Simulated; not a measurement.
# ScCl3 monolayer in a perpendicular field, part 2 of 2

Wanted: the out-of-plane response of the ScCl3 monolayer. A positive field points along +c.

Plane-wave DFT, PBE-D3(BJ), built-in PAW (the session's first sound run).

So far, equivalent conductor thickness p/(ε₀AE) (Å): step 8 (response, atoms held) 3.99.

## Step 11: Response, atoms relaxed

This step: plane-wave DFT, PBE-D3(BJ), built-in PAW; response to a field along the normal, atoms relaxed.

The same analysis on the two relaxed runs holds the ionic part too; their mesh is coarser, so small differences from the held value can come from that.

This step gave:

```
equivalent conductor thickness p/(ε₀AE) : 4.375 Å
```

Dipole of the cell against applied field:

| applied field (V/Å) | dipole of the cell (e·Å) |
| --- | --- |
| -0.1000 | -0.0850 |
| 0.1000 | 0.0850 |

Local field over the applied field, running mean. From the potentials at -0.1 and 0.1 V/Å; running mean over 2.5 Å. Table of local field over applied field by z:

| z (Å) | local field over applied field |
| --- | --- |
| 4.05 | 1.000 |
| 4.49 | 1.000 |
| 4.92 | 0.999 |
| 5.36 | 0.997 |
| 5.79 | 0.991 |
| 6.22 | 0.974 |
| 6.66 | 0.924 |
| 7.09 | 0.797 |
| 7.53 | 0.721 |
| 7.96 | 0.684 |
| 8.40 | 0.627 |
| 8.83 | 0.450 |
| 9.27 | 0.137 |
| 9.70 | -0.0384 |
| 10.13 | -0.115 |
| 10.71 | -0.115 |
| 11.15 | -0.0384 |
| 11.58 | 0.137 |
| 12.02 | 0.450 |
| 12.45 | 0.627 |
| 12.88 | 0.684 |
| 13.32 | 0.721 |
| 13.75 | 0.797 |
| 14.19 | 0.924 |
| 14.62 | 0.974 |
| 15.06 | 0.991 |
| 15.49 | 0.997 |
| 15.92 | 0.999 |
| 16.36 | 1.000 |
| 16.79 | 1.000 |

Electrons, planar mean, per unit field. The induced electron density by z:

z (Å), induced electron density (e/Å³ per V/Å) and a bar from the least value:
```
     4.05     0.0000 ###############
     4.34     0.0000 ###############
     4.78     0.0000 ###############
     5.07     0.0000 ###############
     5.50     0.0000 ###############
     5.79     0.0000 ###############
     6.08     0.0001 ###############
     6.51     0.0002 ###############
     6.80     0.0004 ###############
     7.09     0.0009 ###############
     7.53     0.0024 ################
     7.82     0.0047 #################
     8.25     0.0100 ###################
     8.54     0.0079 ##################
     8.83     0.0010 ###############
     9.27    -0.0037 #############
     9.55    -0.0171 ########
     9.84    -0.0369 
    10.28    -0.0164 ########
    10.57     0.0164 ######################
    11.00     0.0369 ##############################
    11.29     0.0171 ######################
    11.58     0.0037 #################
    12.02    -0.0010 ###############
    12.31    -0.0079 ############
    12.59    -0.0100 ###########
    13.03    -0.0047 #############
    13.32    -0.0024 ##############
    13.75    -0.0009 ###############
    14.04    -0.0004 ###############
    14.33    -0.0002 ###############
    14.77    -0.0001 ###############
    15.06     0.0000 ###############
    15.35     0.0000 ###############
    15.78     0.0000 ###############
    16.07     0.0000 ###############
    16.50     0.0000 ###############
    16.79     0.0000 ###############
```

The induced dipole is that of a conductor 4.37 Å thick.

## Step 12: Same geometry, cutoff 420 eV, functional LDA

This step: plane-wave DFT, LDA, built-in PAW.

The geometry is kept and the functional is LDA; other changes against the main runs: SCF threshold 1.0e-10 → 1.0e-09 eV, k-mesh 12×12×1 → 6×6×1 and no dispersion term, which doesn't act on the electrons.

input.yaml

```yaml
crystal:
  lattice:
    - [6.3704090283, 0.0, 0.0]
    - [-3.1852045142, 5.516936051, 0.0]
    - [0.0, 0.0, 20.8464480067]
  atoms:
    - { symbol: Cl, position: [0.6411926181, 0.0, 0.4317282252] }
    - { symbol: Cl, position: [0.0, 0.6411926181, 0.4317282252] }
    - { symbol: Cl, position: [0.3588073819, 0.3588073819, 0.4317282252] }
    - { symbol: Sc, position: [0.3333333333, 0.6666666667, 0.5] }
    - { symbol: Sc, position: [0.6666666667, 0.3333333333, 0.5] }
    - { symbol: Cl, position: [0.3588073819, 0.0, 0.5682717748] }
    - { symbol: Cl, position: [0.0, 0.3588073819, 0.5682717748] }
    - { symbol: Cl, position: [0.6411926181, 0.6411926181, 0.5682717748] }
kpoints:
  mp_grid: { grid: [6, 6, 1] }
hamiltonian:
  xc: lda
scf:
  occupations: { method: fermi_dirac, width: 0.05 }
  convergence: { dr2_threshold: 1.0e-09 }
efield:
  axis: 3
  dipole_correction: true
  ramp_position: 0.9386
  ramp_width: 0.1228
  amplitude: 0.1
output:
  write_potential: true
  write_density: true
  volumetric_format: npy
```

The run is started by

```bash
dft run input.yaml --threads 4 --pin off --max-ram 12288MiB --backend cpu --events-out ev --progress --plain --runs-dir out
```

Wall time 4.7 s (4 threads of Intel Xeon Platinum 8375C at 2.90GHz (Ice Lake), shared host); peak memory 1.1 GiB.

This step gave:

```yaml
dipole_along_the_normal: 0.07802 e·Å
```

The dipole is 0.0780 e·Å.

## Step 13: Same geometry, cutoff 420 eV, functional LDA (run 2)

The same run in the opposite field.

Edit input.yaml of step 12 so:

```diff
@@ -26,3 +26,3 @@
   ramp_width: 0.1228
-  amplitude: 0.1
+  amplitude: -0.1
 output:
```

Wall time 5.1 s (4 threads); peak memory 1 GiB.

The dipole is -0.0780 e·Å.

## Step 14: Response at this level

This step: plane-wave DFT, LDA, built-in PAW; response to a field along the normal, atoms held.

The two signs of the field give the slope at this level.

Numbers from this step:

```
equivalent conductor thickness p/(ε₀AE) : 4.017 Å
```

The induced dipole is that of a conductor 4.02 Å thick.

## Step 15: Same geometry, cutoff 420 eV, functional PBE

This step: plane-wave DFT, PBE, built-in PAW.

The geometry is kept and the functional is PBE; other changes against the main runs: SCF threshold 1.0e-10 → 1.0e-09 eV, k-mesh 12×12×1 → 6×6×1 and no dispersion term, which doesn't act on the electrons.

Edit input.yaml of step 13 so:

```diff
@@ -17,3 +17,3 @@
 hamiltonian:
-  xc: lda
+  xc: pbe
 scf:
@@ -26,3 +26,3 @@
   ramp_width: 0.1228
-  amplitude: -0.1
+  amplitude: 0.1
 output:
```

Elapsed: 5.1 s, on 4 threads; peak memory 1.1 GiB; 19 s of CPU time.

The dipole is 0.0774 e·Å.

## Step 16: Same geometry, cutoff 420 eV, functional PBE (run 2)

Edit input.yaml of step 15 so:

```diff
@@ -26,3 +26,3 @@
   ramp_width: 0.1228
-  amplitude: 0.1
+  amplitude: -0.1
 output:
```

Wall time 4.8 s (4 threads); peak memory 1.1 GiB; 18 s of CPU time.

The dipole is -0.0774 e·Å.

## Step 17: Response at this level

This step: plane-wave DFT, PBE, built-in PAW; response to a field along the normal, atoms held.

The induced dipole is that of a conductor 3.99 Å thick.

## Step 18: Same geometry, cutoff 500 eV, functional r2SCAN

This step: plane-wave DFT, r2SCAN, built-in PAW.

The geometry is kept and the functional is r2SCAN; other changes against the main runs: SCF threshold 1.0e-10 → 1.0e-09 eV, cutoff 420 → 500, k-mesh 12×12×1 → 6×6×1 and no dispersion term, which doesn't act on the electrons.

Edit input.yaml of step 16 so:

```diff
@@ -17,3 +17,3 @@
 hamiltonian:
-  xc: pbe
+  xc: r2scan
 scf:
@@ -26,3 +26,3 @@
   ramp_width: 0.1228
-  amplitude: -0.1
+  amplitude: 0.1
 output:
```

It took 11 s on 4 threads; peak memory 2.3 GiB; 43 s of CPU time.

The dipole is 0.0759 e·Å.

## Step 19: Same geometry, cutoff 500 eV, functional r2SCAN (run 2)

Edit input.yaml of step 18 so:

```diff
@@ -26,3 +26,3 @@
   ramp_width: 0.1228
-  amplitude: 0.1
+  amplitude: -0.1
 output:
```

It took 11 s on 4 threads; peak memory 2.3 GiB.

The dipole is -0.0759 e·Å.

## Step 20: Response at this level

This step: plane-wave DFT, r2SCAN, built-in PAW; response to a field along the normal, atoms held.

The induced dipole is that of a conductor 3.91 Å thick.

## Step 21: Same geometry, cutoff 420 eV, functional HSE06

This step: plane-wave DFT, HSE06, built-in PAW.

The geometry is kept and the functional is HSE06; other changes against the main runs: SCF threshold 1.0e-10 → 1.0e-09 eV, k-mesh 12×12×1 → 6×6×1 and no dispersion term, which doesn't act on the electrons.

Edit input.yaml of step 19 so:

```diff
@@ -17,3 +17,3 @@
 hamiltonian:
-  xc: r2scan
+  xc: hse06
 scf:
@@ -26,3 +26,3 @@
   ramp_width: 0.1228
-  amplitude: -0.1
+  amplitude: 0.1
 output:
```

It took 3.6 min on 4 threads; peak memory 9.6 GiB; 14 min of CPU time.

The dipole is 0.0750 e·Å.

## Step 22: Same geometry, cutoff 420 eV, functional HSE06 (run 2)

Edit input.yaml of step 21 so:

```diff
@@ -26,3 +26,3 @@
   ramp_width: 0.1228
-  amplitude: 0.1
+  amplitude: -0.1
 output:
```

Run time: 3.8 min. Hardware: 4 threads; peak memory 9.6 GiB.

The dipole is -0.0750 e·Å.

## Step 23: Side by side

Times are for 4 threads of Intel Xeon Platinum 8375C at 2.90GHz (Ice Lake), shared host. The series side by side:

| no. | functional | field | dipole along the normal (e·Å) | time | memory (GiB) |
| --- | --- | --- | --- | --- | --- |
| 1 | lda | 0.1 V/Å | 0.07802 | 4.7 s | 1.1 |
| 2 | lda | -0.1 V/Å | -0.07802 | 5.1 s | 1.0 |
| 3 | pbe | 0.1 V/Å | 0.07742 | 5.1 s | 1.1 |
| 4 | pbe | -0.1 V/Å | -0.07742 | 4.8 s | 1.1 |
| 5 | r2scan | 0.1 V/Å | 0.07592 | 11 s | 2.3 |
| 6 | r2scan | -0.1 V/Å | -0.07592 | 11 s | 2.3 |
| 7 | hse06 | 0.1 V/Å | 0.07499 | 3.6 min | 9.6 |
| 8 | hse06 | -0.1 V/Å | -0.07499 | 3.8 min | 9.6 |

## Step 24: Response at this level

This step: plane-wave DFT, HSE06, built-in PAW; response to a field along the normal, atoms held.

The induced dipole is that of a conductor 3.86 Å thick.

## Step 25: The same run with other settings

This step: plane-wave DFT, PBE-D3(BJ), built-in PAW.

An input spoilt on purpose, to show how the run answers: it repeats the earlier run at 0.1 V/Å with efield.ramp_width from 0.1228 to 0.9, and scf.max_iter set to 50.

Edit input.yaml of step 22 so:

```diff
@@ -15,8 +15,13 @@
 kpoints:
-  mp_grid: { grid: [6, 6, 1] }
+  mp_grid: { grid: [12, 12, 1] }
+  band_path:
+    path: [[0, 0, 0], [0.5, 0, 0], [0.33333333, 0.33333333, 0], [0, 0, 0]]
+    npoints: 16
 hamiltonian:
-  xc: hse06
+  xc: pbe
+  dispersion: d3bj
 scf:
   occupations: { method: fermi_dirac, width: 0.05 }
-  convergence: { dr2_threshold: 1.0e-09 }
+  convergence: { dr2_threshold: 1.0e-10 }
+  max_iter: 50
 efield:
@@ -25,4 +30,4 @@
   ramp_position: 0.9386
-  ramp_width: 0.1228
-  amplitude: -0.1
+  ramp_width: 0.9
+  amplitude: 0.1
 output:
```

Run time: 0.56 s. Hardware: 4 threads; peak memory 0.73 GiB.

The program refused the input before any cycle.

The program's message: “Error: efield: ion 0 (Cl) at fractional coordinate 0.4317 along the field axis lies inside the sawtooth ramp with 2 of the planes that the density is read on at each end, [0.9247, 0.8525] — the ramp m …”

The fault put into the input: a ramp so wide that it reaches the atoms.

## Step 26: A changed input: basis.ecutwfc = "550 eV"

Another changed input: it repeats the earlier run at 0.1 V/Å with basis.ecutwfc to 550 eV.

Edit input.yaml of step 25 so:

```diff
@@ -25,3 +25,2 @@
   convergence: { dr2_threshold: 1.0e-10 }
-  max_iter: 50
 efield:
@@ -30,3 +29,3 @@
   ramp_position: 0.9386
-  ramp_width: 0.9
+  ramp_width: 0.1228
   amplitude: 0.1
@@ -36 +35,3 @@
   volumetric_format: npy
+basis:
+  ecutwfc: "550 eV"
```

It took 32 s on 4 threads; peak memory 2 GiB.

Numbers from this step:

* gap on the k-mesh: 3.865 eV
* dipole along the normal: 0.07742 e·Å
* gap along the path: 3.865 eV
* smallest direct gap along the path: 3.865 eV
* gap, the smaller of path and mesh: 3.865 eV

The electronic bands at the labelled points (eV, zero at the Fermi level of the run, which the smearing sets inside the gap):

| point | band 29 | band 30 | band 31 | band 32 | band 33 | band 34 | band 35 | band 36 |
| --- | --- | --- | --- | --- | --- | --- | --- | --- |
| Γ | -2.10 | -2.10 | -1.93 | -1.93 | 2.27 | 2.27 | 2.29 | 2.34 |
| halfway | -2.38 | -2.15 | -2.05 | -1.99 | 2.10 | 2.12 | 2.29 | 2.47 |
| M | -2.31 | -2.20 | -2.05 | -1.92 | 1.94 | 2.01 | 2.33 | 2.40 |
| halfway | -2.26 | -2.21 | -2.05 | -2.01 | 1.95 | 1.98 | 2.28 | 2.43 |
| K | -2.34 | -2.23 | -2.07 | -2.07 | 1.95 | 1.95 | 2.23 | 2.46 |
| halfway | -2.22 | -2.19 | -2.05 | -2.05 | 2.07 | 2.08 | 2.29 | 2.46 |
| Γ | -2.10 | -2.10 | -1.93 | -1.93 | 2.27 | 2.27 | 2.29 | 2.34 |

| quantity | this run | earlier run | difference |
| --- | --- | --- | --- |
| dipole along the normal (e·Å) | 0.07742 | 0.07742 | 1.3e-6 |
| gap along the path (eV) | 3.865 | 3.865 | -9.0e-6 |
| smallest direct gap along the path (eV) | 3.865 | 3.865 | -9.0e-6 |
| gap on the k-mesh (eV) | 3.865 | 3.865 | -9.0e-6 |

Nothing in the table moves by 0.01 in its unit (for the dipole 0.5 % and 5e-5 e·Å).

## Step 27: What came out

```yaml
gap_without_field: 3.87 eV
ionisation_energy_upper_face: 8.16 eV
electron_affinity_upper_face: 4.29 eV
equivalent_conductor_thickness_atoms_held: 3.99 Å
equivalent_conductor_thickness_atoms_relaxed: 4.37 Å
equivalent_conductor_thickness_lda: 4.02 Å
equivalent_conductor_thickness_pbe: 3.99 Å
equivalent_conductor_thickness_r2scan: 3.91 Å
equivalent_conductor_thickness_hse06: 3.86 Å
```

The induced dipole equals that of a perfect conductor 3.99 Å thick, while the outer atoms lie 2.85 Å apart; an out-of-plane ε follows only once a thickness t is chosen, by 1 − 1/ε = 3.99 Å / t. The gap goes from 3.87 eV to 3.83 eV at 0.5 V/Å. Letting the atoms follow the field adds 0.39 Å to the equivalent conductor thickness: the ionic part of the response. Across the functionals the thickness runs from 3.86 to 4.02 Å; those runs use a coarser k-mesh, so they are to be compared with each other. Semilocal functionals give gaps that are too small, and excitons are not included.

[Logs are printed without paths, hosts, clocks, repeated set-up lines and the standing remarks that a program may print on its own settings, such as how far it seeks lower states.]

[Hosts, paths, dates, database ids (printed as entryN), source tags and the programs' standing remarks are cut or masked in the printed files.]

[Maps of the electrostatic potential energy from the program leave out the sawtooth potential of an applied field or a dipole correction, so their vacuum need not be flat; planar profiles and work functions include it.]
